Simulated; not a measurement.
# From PBEsol to G0W0: SnSe2 (1T monolayer), part 2 of 2

How far does one-shot GW move the PBEsol gap of SnSe2 (1T monolayer)?

PBEsol, then G0W0 on it, plane waves, PAW. Known limits of the many-body steps: finite bands, screening cutoff and k mesh; no spin-orbit coupling in G0W0.

So far. Step 2 (Bands along the symmetry lines): Over mesh and path the gap is 0.720 eV, from k = (0.100, 0.000, 0.000) to k = (0.500, 0.000, 0.000). The least direct gap found is 1.108 eV, at k = (0.500, 0.000, 0.000). On the 6×6×1 mesh alone the same run gives 0.739 eV, so that mesh misses an edge of PBEsol: 0.739 − 0.720 = +0.019 eV. The program's warnings for this run: xc potential rough in thin density.

## Step 4: Spin-orbit coupling in PBEsol

This run has two-component orbitals with spin-orbit coupling.

This step: DFT, PBEsol with spin-orbit coupling, plane waves, PAW; PAW set soft_1.

Input file input.yaml:

```yaml
crystal:
  lattice:
    - [3.7734635746, 0.0, 0.0]
    - [-1.8867317873, 3.2679153158, 0.0]
    - [0.0, 0.0, 29.6]
  atoms:
    - { symbol: Sn, position: [0.0, 0.0, 0.5] }
    - { symbol: Se, position: [0.3333333333, 0.6666666667, 0.5537491914] }
    - { symbol: Se, position: [0.6666666667, 0.3333333333, 0.4462508086] }
  periodic: [true, true, false]
kpoints:
  mp_grid: { grid: [6, 6, 1] }
  band_path:
    path:
      - [0.0, 0.0, 0.0]
      - [0.5, 0.0, 0.0]
      - [0.3333333333, 0.3333333333, 0.0]
      - [0.1, 0.0, 0.0]
    npoints: 1
hamiltonian:
  xc: pbesol
  pseudopotentials: { kind: paw_fr, paw: { folder: soft_1 }, xc_functional: pbe }
scf:
  occupations: { method: fermi_dirac, width: 0.02 }
  n_extra_bands: 10
magnetization:
  noncollinear: true
  spin_orbit: true
output:
  eigenvalues: true
```

The run is started by

```console
$ dft run input.yaml --threads 8 --pin off --max-ram 17510MiB --backend cpu --events-out ev --progress --plain --runs-dir out
```

Numbers of over 12 decimals in the logs are rounded to 6 here.

The log of the run:

```text
[...]
non-collinear run that drives no moment, with spin-orbit: no starting moment large enough to seed its density (crystal.atoms[].spin), no starting occupations that ask for one, no magnetisation constraint and no magnetic field, so the semilocal B_xc is pinned to zero
Crystal: 3 atoms, lattice volume = 365.008 Å³
Basis set: ecut = 420 eV, 7167 PW (Γ)
Bands: 56, of which v1, the nominal top of the filled ones, is band 46 counted from 1 (45 counted from 0)
Symmetry: 12 space group operations + 12 with time reversal
[...]
k-points: 7 of 36
Projection manifold: j_resolved (fully-relativistic pseudo-atomic orbitals)
[...]
SCF iter   1: F=—  HF=-16801.922411 eV  |F-HF|=—  |Δ(HF+E_count)|=         —  Δρ=1.35e-2  dr2=9.24e-1  dr2_m=0.00e0 (ungated)  ethr=2.01e-3  |M|=0.00e0 ∫|m|=0.00e0 μB  |m|>n=0.0e0 m-floor=0.0e0 τ_xc=0.0e0  β_m=0.30  ⟨swp⟩=1.7  Hψ=1587  notcnv=0
[...]
spin=Noncollinear: Resta preconditioning applied to the charge; magnetization (m_x, m_y, m_z) channels mix plain (no charge-response kernel on spin).
SCF iter   2: F=—  HF=-16801.697018 eV  |F-HF|=—  |Δ(HF+E_count)|=   2.25e-1  Δρ=8.03e-3  dr2=2.36e-1  dr2_m=0.00e0 (ungated)  ethr=2.01e-3  |M|=0.00e0 ∫|m|=0.00e0 μB  |m|>n=0.0e0 m-floor=0.0e0 τ_xc=0.0e0  β_m=0.43  ⟨swp⟩=3.4  Hψ=298  notcnv=0  defer=2
[...]
SCF iter   8: F=-16801.640255 eV  HF=-16801.640255 eV  |F-HF|=7.13e-10  |Δ(HF+E_count)|=   4.11e-7  Δρ=2.77e-6  dr2=3.54e-8  dr2_m=0.00e0 (ungated)  ethr=2.17e-10  |M|=0.00e0 ∫|m|=0.00e0 μB  |m|>n=0.0e0 m-floor=0.0e0 τ_xc=0.0e0  ⟨swp⟩=16.4  Hψ=962  notcnv=0
SCF 1 converged in 8 iterations: F = -16801.640255 eV  dr2 = 3.54e-8
[...]
SCF converged after 8 iterations
Magnetization: |M| = 0.0000 μB,  M = (+0.0000, +0.0000, +0.0000) μB
Absolute magnetization: 0.0000 μB (∫|m|)
  site 0: m = (+0.0000, +0.0000, +0.0000) μB, |m| = 0.0000 μB  (R = 1.11 Å)
  site 1: m = (+0.0000, +0.0000, +0.0000) μB, |m| = 0.0000 μB  (R = 1.11 Å)
  site 2: m = (+0.0000, +0.0000, +0.0000) μB, |m| = 0.0000 μB  (R = 1.11 Å)
Free energy (F): -16801.640255 eV
[...]
Internal energy: -16801.640255 eV  (E = F + TS)
E sigma→0 (E₀):  -16801.640255 eV
Fermi energy:    -5.515798 eV
[...]
--- Band table (eV; the first three rows and the last of 7) ---
  k-point 0: bands = [... 42 lower, -6.1270, -6.1270, -5.8410, -5.8410, -4.2096, -4.2096, -2.8712, -2.8712, ... 6 higher]
  k-point 1: bands = [... 42 lower, -6.9575, -6.9575, -5.9174, -5.9174, -3.5743, -3.5743, -2.0910, -2.0910, ... 6 higher]
  k-point 2: bands = [... 42 lower, -6.8032, -6.8032, -6.1444, -6.1444, -4.6338, -4.6338, -1.7942, -1.7942, ... 6 higher]
  k-point 6: bands = [... 42 lower, -6.9403, -6.9403, -6.8698, -6.8698, -4.1165, -4.1165, -0.8382, -0.8382, ... 6 higher]
  ° read free of the cell's end (the report's vacuum.weakly_bound_levels)
```

Run time: 7.6 s. Hardware: 8 threads of Arm Neoverse V1, shared host; peak memory 1.8 GiB.

This step gave:

| Quantity | Value |
| --- | --- |
| gap | 0.6699 eV |
| valence top at | Γ |
| conduction bottom at | M |
| least direct gap | 1.099 eV |
| cell height | 29.60 Å |
| thickness between outer atoms | 3.182 Å |
| ionisation potential (top face) | 5.841 eV |
| electron affinity (top face) | 5.171 eV |

Over mesh and listed points the gap is 0.670 eV, from k = Γ to k = (0.500, 0.000, 0.000). The least direct gap found is 1.099 eV, at k = (0.500, 0.000, 0.000). PBEsol+SOC against PBEsol: 0.670 − 0.720 = −0.050 eV. Mesh, set of files and cutoff are the same, but the valence top lies at another k point, so this need not be the shift of one pair of states. The spin-orbit run sees mesh and listed points alone, so its gap is an upper bound: the coupling can move an edge off these points, and the change over the zone, its sign included where it is small, is not known.

## Step 5: The runs together

Each gap is the least one over the points named; times are wall times on shared hosts, not benchmarks. A G0W0 time includes the run's own self-consistent start. Runs with listed points see these and the mesh alone, so an edge that moves elsewhere is missed. Rows marked * are further runs, not shown as steps, whose inputs differ from the G0W0 step on the same start in the columns given; solver thresholds can differ too. Symmetry makes (0.500, 0.000, 0.000) and (0.000, -0.500, 0.000) one point.

| level | mesh | files, cutoff | bands summed, screening | points | gap (eV) | valence top | conduction bottom | least direct gap (eV) | time |
| --- | --- | --- | --- | --- | --- | --- | --- | --- | --- |
| PBEsol | 6×6×1 | soft_1 PAW, 420 eV | - | mesh and path | 0.720 | (0.100, 0.000, 0.000) | (0.500, 0.000, 0.000) | 1.108 | 2.2 s |
| PBEsol+SOC | 6×6×1 | soft_1 PAW, 420 eV | - | mesh and listed points | 0.670 | Γ | (0.500, 0.000, 0.000) | 1.099 | 7.6 s |
| G0W0@PBEsol* | 6×6×1 | soft_1 PAW, 420 eV | 240, 41 eV | 6 of 7 irreducible mesh points | 1.683 | (0.000, 0.167, 0.000) | (0.000, -0.500, 0.000) | 2.102 | 27 s |
| G0W0@PBEsol | 6×6×1 | soft_1 PAW, 420 eV | 561, 75 eV | 6 of 7 irreducible mesh points | 1.715 | (0.000, 0.167, 0.000) | (0.000, -0.500, 0.000) | 2.113 | 2.4 min |

## Step 6: Results

```json
{
 "PBEsol gap over mesh and path": "0.720 eV, from k = (0.100, 0.000, 0.000) to k = (0.500, 0.000, 0.000)",
 "G0W0@PBEsol gap over 6 of 7 irreducible mesh points": "1.715 eV, from k = (0.000, 0.167, 0.000) to k = (0.000, -0.500, 0.000)",
 "PBEsol+SOC gap over mesh and listed points": "0.670 eV",
 "GW settings": "6×6×1 mesh, 538 empty bands, screening to 75 eV, PAW set soft_1 files",
 "known limits": "finite bands, screening cutoff and k mesh; no spin-orbit coupling in G0W0"
}
```

What this shows: Over 6 of 7 irreducible mesh points the G0W0 gap is 1.715 eV, from k = (0.000, 0.167, 0.000) to k = (0.000, -0.500, 0.000). The PBEsol gap of this run on the mesh is 0.739 eV. The two states that bound the G0W0 gap lie that far apart at the start, so the correction of the gap is 1.715 − 0.739 = +0.976 eV. The valence state moves by −6.356 − (−5.928) = −0.428 eV and the conduction state by −4.641 − (−5.189) = +0.548 eV, on the run's own scale; with 240 bands the edge states move by −0.132 and +0.812 eV, so the split between the edges depends on the bands and cutoff. Over mesh and path, PBEsol puts the valence top at k = (0.100, 0.000, 0.000), where no G0W0 correction was computed. The G0W0 gap over the whole zone is therefore not known from this run; at its settings it can only be equal to or under the 1.715 eV found, and no correction is carried over from another point. For the start itself the gap is 0.720 eV over mesh and path and 0.739 eV on the mesh of the G0W0 run. From 240 bands and 41 eV to 561 bands and 75 eV the gap moves by 1.715 − 1.683 = +0.032 eV; bands and screening cutoff rise together, so their parts are not told apart. Two runs can't test a law of convergence, so the limit is not known. PBEsol+SOC against PBEsol: 0.670 − 0.720 = −0.050 eV. Mesh, set of files and cutoff are the same, but the valence top lies at another k point, so this need not be the shift of one pair of states. The spin-orbit run sees mesh and listed points alone, so its gap is an upper bound: the coupling can move an edge off these points, and the change over the zone, its sign included where it is small, is not known. What spin-orbit coupling does to the G0W0 levels was not computed, so no sum with the G0W0 gap is formed. The G0W0 runs are scalar-relativistic. No pair of G0W0 runs that differ in the mesh alone is shown (6×6×1 is a supercell whose nearest images lie 23 Å apart), so the error from the mesh is not known here. G0W0 is shown with one set of atomic data (soft_1 PAW), so the error from the files is not known here.

[Paths, hosts, dates, memory and timing lines, banners, echoed tables and standing remarks are left out of the program output.]

[Logs are printed without paths, hosts, clocks, repeated set-up lines and the standing remarks that a program may print on its own settings, such as how far it seeks lower states.]

[Runs of the session that timed out or met a known fault of the program may be left out.]

[Cells called generated may have been cut or substituted from an entry of the Crystallography Open Database or the Materials Project.]

[Hosts, paths, dates, database ids (printed as entryN), source tags and the programs' standing remarks are cut or masked in the printed files.]
